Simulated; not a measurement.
# What BeSe (model cell, started as CsCl type) distorts into, part 3 of 3

Wanted: the energy along a soft mode of BeSe (model cell, started as CsCl type) and the structure at the end.

DFT PBEsol, scalar-relativistic, plane waves, PAW; PAW set soft_1.

So far. Step 4 (The mode frozen in, largest atomic shift 0.6 Å): The run ends at a pressure of 6.69 GPa, with forces up to 0.55 eV/Å. Step 5 (Energy along the mode, all amplitudes (two of the runs …): The lowest of the steps tried is the last one, at 0.6 Å, 149 meV/atom below the parent; the bottom of the well need not coincide with a step.

The structure was built from a prototype and need not be the compound's stable phase.

**7. The new phase in its own primitive cell**

The relaxed structure is symmetrised, reduced to its primitive cell and relaxed tightly, as its phonons need.

input.yaml reads:

```yaml
crystal:
  lattice:
    - [4.5773251542, 0.0, 0.0]
    - [0.0, 4.5773251542, 0.0]
    - [0.0, 0.0, 4.5685806611]
  atoms:
    - { symbol: Be, position: [0.5, 0.0, 0.4626367731] }
    - { symbol: Be, position: [0.0, 0.5, 0.5373632269] }
    - { symbol: Se, position: [0.0, 0.0, 0.5] }
    - { symbol: Se, position: [0.5, 0.5, 0.5] }
kpoints:
  mp_grid: { grid: [10, 10, 10] }
hamiltonian:
  xc: pbesol
  pseudopotentials: { kind: paw, paw: { folder: soft_1 }, xc_functional: pbe }
scf:
  occupations: { method: methfessel_paxton, width: 0.2 }
output:
  forces: true
  stress: true
  eigenvalues: true
relax:
  adjacent_minimum: "off"
  f_tol: 0.001
  max_steps: 60
  cell: { stress_tol: 0.01 }
```

The run is started by

```bash
$ dft run input.yaml --threads 4 --pin off --max-ram 10240MiB --backend cpu --events-out ev --progress --plain --runs-dir out
```

Numbers of over 12 decimals in the logs are rounded to 6 here.

Log:

```text
[...]
Crystal: 4 atoms, lattice volume = 95.720 Å³
Basis set: ecut = 420 eV, 1863 PW (Γ), exchange–correlation on 64×64×64 points (8 copies of the dense FFT grid, shifted against one another)
Bands: 22, of which v1, the nominal top of the filled ones, is band 18 counted from 1 (17 counted from 0)
Symmetry: 16 space group operations
[...]
k-points: 126 of 1000
[...]
--- Relaxed structure (1 steps of the walk, 1 accepted, 1 SCFs on fresh bases) ---
[...]
cell:  # Å, volume = 95.7205 Å³
    - [4.5773251542, 0.0, 0.0]
    - [0.0, 4.5773251542, 0.0]
    - [0.0, 0.0, 4.5685806611]
  atoms:
    - { symbol: Be, position: [0.5, 0.0, 0.462637] }
    - { symbol: Be, position: [0.0, 0.5, 0.537363] }
    - { symbol: Se, position: [0.0, 0.0, 0.500000] }
    - { symbol: Se, position: [0.5, 0.5, 0.500000] }
[key lines of the parts left out:]
SCF converged after 5 iterations
Free energy (F): -11028.982784 eV
Fermi energy:    4.053752 eV
P = ⅓ Tr σ = -0.0016 GPa (-0.016 kbar)
```

It took 6.7 s on 4 threads of Intel Xeon Platinum 8488C (Sapphire Rapids), shared host; peak memory 0.61 GiB; 24 s of CPU time.

Little changed from the start: no atom moved by 0.005 Å and no cell edge by 0.1 %.

Numbers from this step:

```yaml
pressure: -0.001632 GPa
```

The largest force component left is 0.19 meV/Å and the pressure is -0.002 GPa, within the tolerances set. The cell now holds 23.93 Å³/atom.

**8. Modes of the new phase, k-mesh 10×10×10**

A relaxed structure may still be a saddle point, so its zone-centre modes are computed. No field response is asked, since the mesh shows no gap.

Changes to input.yaml since step 7:

```diff
@@ -18,9 +18,4 @@
 output:
-  forces: true
-  stress: true
   eigenvalues: true
-relax:
-  adjacent_minimum: "off"
-  f_tol: 0.001
-  max_steps: 60
-  cell: { stress_tol: 0.01 }
+phonons:
+  method: dfpt
```

Log:

```text
zone centre: on kpoints.mp_grid the ground state, and the responses unless they are solved on pairs of k-points, stand on 216 of the mesh's 1000 k-points, reduced under 4 symmetry operations, with k and −k counted as one. Each operation leaves every solved displacement unchanged or reverses it
[...]
Crystal: 4 atoms, lattice volume = 95.720 Å³
Basis set: ecut = 420 eV, 1863 PW (Γ), exchange–correlation on 64×64×64 points (8 copies of the dense FFT grid, shifted against one another)
Bands: 22, of which v1, the nominal top of the filled ones, is band 18 counted from 1 (17 counted from 0)
Symmetry: 16 space group operations
k-points: 216 of 1000 (irreducible under 4 space group operations, time reversal used)
[...]
SCF iter   1: F=—  HF=-11029.260437 eV  |F-HF|=—  |Δ(HF+E_count)|=         —  Δρ=2.61e-2  dr2=1.05e0  ethr=3.10e-3  ⟨swp⟩=5.2  Hψ=21627  notcnv=0
[...]
SCF iter   9: F=-11028.982784 eV  HF=-11028.982784 eV  |F-HF|=0.00e0  |Δ(HF+E_count)|=  4.26e-10  S|Δr|=    0.00e0  Δρ=5.36e-8  dr2=3.80e-12  ethr=1.00e-12  ⟨swp⟩=6.2  Hψ=22442  notcnv=0
SCF 1 converged in 9 iterations: F = -11028.982784 eV  dr2 = 3.80e-12
[...]
DFPT response loops at Γ: preconditioner auto → none (partly filled bands, converged f_vac=0.228); β = 0.50; Broyden in place of MSR1
SCF converged after 9 iterations
[...]
Free energy (F): -11028.982784 eV
[...]
Internal energy: -11028.977373 eV  (E = F + TS)
E sigma→0 (E₀):  -11028.981431 eV
Entropy (-TS):   -0.005411 eV (-1.353 meV/atom)
Fermi energy:    4.053752 eV
Step filling:    the computed levels leave a gap of 0.0000 eV = 0.0 smearing widths at the electron count; against every level under it full and every level over it empty, smearing changes F+E_penalty+E_count by -3.349 meV and its σ→0 estimate by -1.997 meV
[...]
--- Band table (eV; the first three rows and the last of 216) ---
  k-point 0: bands = [... 14 lower, 0.8067, 2.3179, 2.3179, 3.6061, 3.7666, 5.7924, 7.9217, 9.0890]
  k-point 1: bands = [... 14 lower, 0.6842, 2.3213, 2.3213, 3.6281, 3.7085, 5.9812, 7.9332, 9.0478]
  k-point 2: bands = [... 14 lower, 0.3975, 2.3305, 2.3305, 3.5624, 3.6893, 6.4120, 7.8845, 9.1049]
  k-point 215: bands = [... 14 lower, 1.8606, 1.8606, 4.4238, 4.4238, 4.9451, 4.9451, 8.1857, 8.1857]
--- Phonons (Γ-DFPT): 4 representative perturbations + reference, on 216 of 1000 k-points (Σ response iterations 12) ---
  k mesh reduced under 4 symmetry operations, with k and −k counted as one. Each operation leaves every solved displacement unchanged or reverses it
  ASR residual: 2.308e-4 → 0.000e0 eV/Å²; symmetrization residual: 9.747e-7 eV/Å²
  ASR residual per site (eV/Å²): 2.31e-4 2.31e-4 4.91e-5 4.91e-5
  Γ frequencies (cm⁻¹): -97.69 0.00 0.00 0.00 106.29 119.48 119.48 184.22 229.80 229.80 320.41 320.41
  non-analytic LO–TO correction: not included (Born effective charges unavailable; polar crystals: no LO–TO splitting at Γ)
```

Elapsed: 41 s, on 4 threads; peak memory 1.7 GiB; 2.4 min of CPU time.

This step gave:

* sum-rule residual before enforcement: 2.31e-4 eV/Å²
* point group: 4/mmm
* highest optical mode at the zone centre (no LO-TO term): 320.4 cm⁻¹
* lowest optical zone-centre mode: -97.69 cm⁻¹

Patterns of degenerate modes are one choice out of their space. Modes at Γ, with each element's share of the kinetic energy (negative means imaginary):

```
mode  frequency (cm⁻¹)  symmetry  Be %  Se %
   1             -97.7       B1g     0   100
   2               0.0  acoustic    10    90
   3               0.0  acoustic    10    90
   4               0.0  acoustic    10    90
   5             106.3       A1g   100     0
   6             119.5        Eg    15    85
   7             119.5        Eg    15    85
   8             184.2       A2u    90    10
   9             229.8        Eu    90    10
  10             229.8        Eu    90    10
  11             320.4        Eg    85    15
  12             320.4        Eg    85    15
```

Displacements in mode 1 (-97.7 cm⁻¹), the largest set to 1:
```
Be1  0.00  0.00  0.00
Be2  0.00  0.00  0.00
Se3  0.00  0.00  1.00
Se4  0.00  0.00 -1.00
```

Displacements in mode 7 (119.5 cm⁻¹), the largest set to 1:
```
Be1  0.40 -1.00  0.00
Be2 -0.40  1.00  0.00
Se3  0.32  0.79  0.00
Se4 -0.32 -0.79  0.00
```

Before it was imposed, the acoustic sum rule was missed by 2.3e-4 eV/Å². Small misses are needed for a sound result but don't prove that mesh and cutoff are converged. The lowest optical mode is imaginary, 97.7i cm⁻¹, so the energy falls along it.

**9. The phases reached**

The phases reached along the modes that were followed are set side by side.

Energies are those of the first relaxation, on the mesh of the frozen mode; space group, volume and gap are those of the last relaxation. Phases, by row:

```
                mode frozen in  space group  energy from parent (meV/atom)  volume (Å³/atom)  gap on mesh (eV)  lowest zone-centre optical mode (cm⁻¹)  largest shift (Å)
                        parent        Pm-3m                              0             14.41                 0                                       –                  –
q = (0, -0.5, -0.5), 295i cm⁻¹       P4/nmm                          -1144             19.17             2.676                                   130.2              1.605
q = (0, -0.5, -0.5), 283i cm⁻¹       P4/nmm                         -420.7             23.93                 0                                   -97.7              2.114
```

**10. Results**

```json
{
 "unstable mode of the parent": "q = (0, -0.5, -0.5), 284i cm⁻¹",
 "depth at the lowest point sampled": "149 meV/atom",
 "largest atomic shift at that point": "0.6 Å",
 "space group reached (within 0.01 Å)": "P4/nmm",
 "energy gained over the parent (first relaxation, on the mesh of the frozen mode)": "421 meV/atom",
 "volume per atom, phase reached": "23.9 Å³",
 "lowest optical zone-centre mode, phase reached": "-97.7 cm⁻¹",
 "highest optical mode at the zone centre (no LO-TO term), phase reached": "320 cm⁻¹"
}
```

Along this mode the structure falls into P4/nmm, 421 meV/atom below the parent. At the parent's cell the well is 149.1 meV/atom deep on the steps tried, with its lowest point at a shift of 0.6 Å. That is the last step tried, so the steps alone don't bracket the bottom of the well. Relaxing atoms and cell changes the gain by +271.59 meV/atom against the lowest step (energies at zero smearing). Most of the total comes from this relaxation. The new phase still has an imaginary mode at the zone centre of its cell, so it is a saddle point on the way to a lower structure. Of the 2 patterns followed to their end from this parent, this one ends 723 meV/atom above the lowest, P4/nmm. Each path keeps the symmetry of its pattern, so a lower phase may lie along a pattern not tried. With no gap, or one that is small against the smearing, the frequencies hang on the k mesh and the smearing, most of all near Kohn anomalies. The PAW files were made for PBE and serve the other functionals too. The starting cell was built on a prototype and not taken from a measurement, so the phase need not exist.

[Logs are printed without paths, hosts, clocks, repeated set-up lines and the standing remarks that a program may print on its own settings, such as how far it seeks lower states.]

[Hosts, paths, dates, database ids (printed as entryN), source tags and the programs' standing remarks are cut or masked in the printed files.]
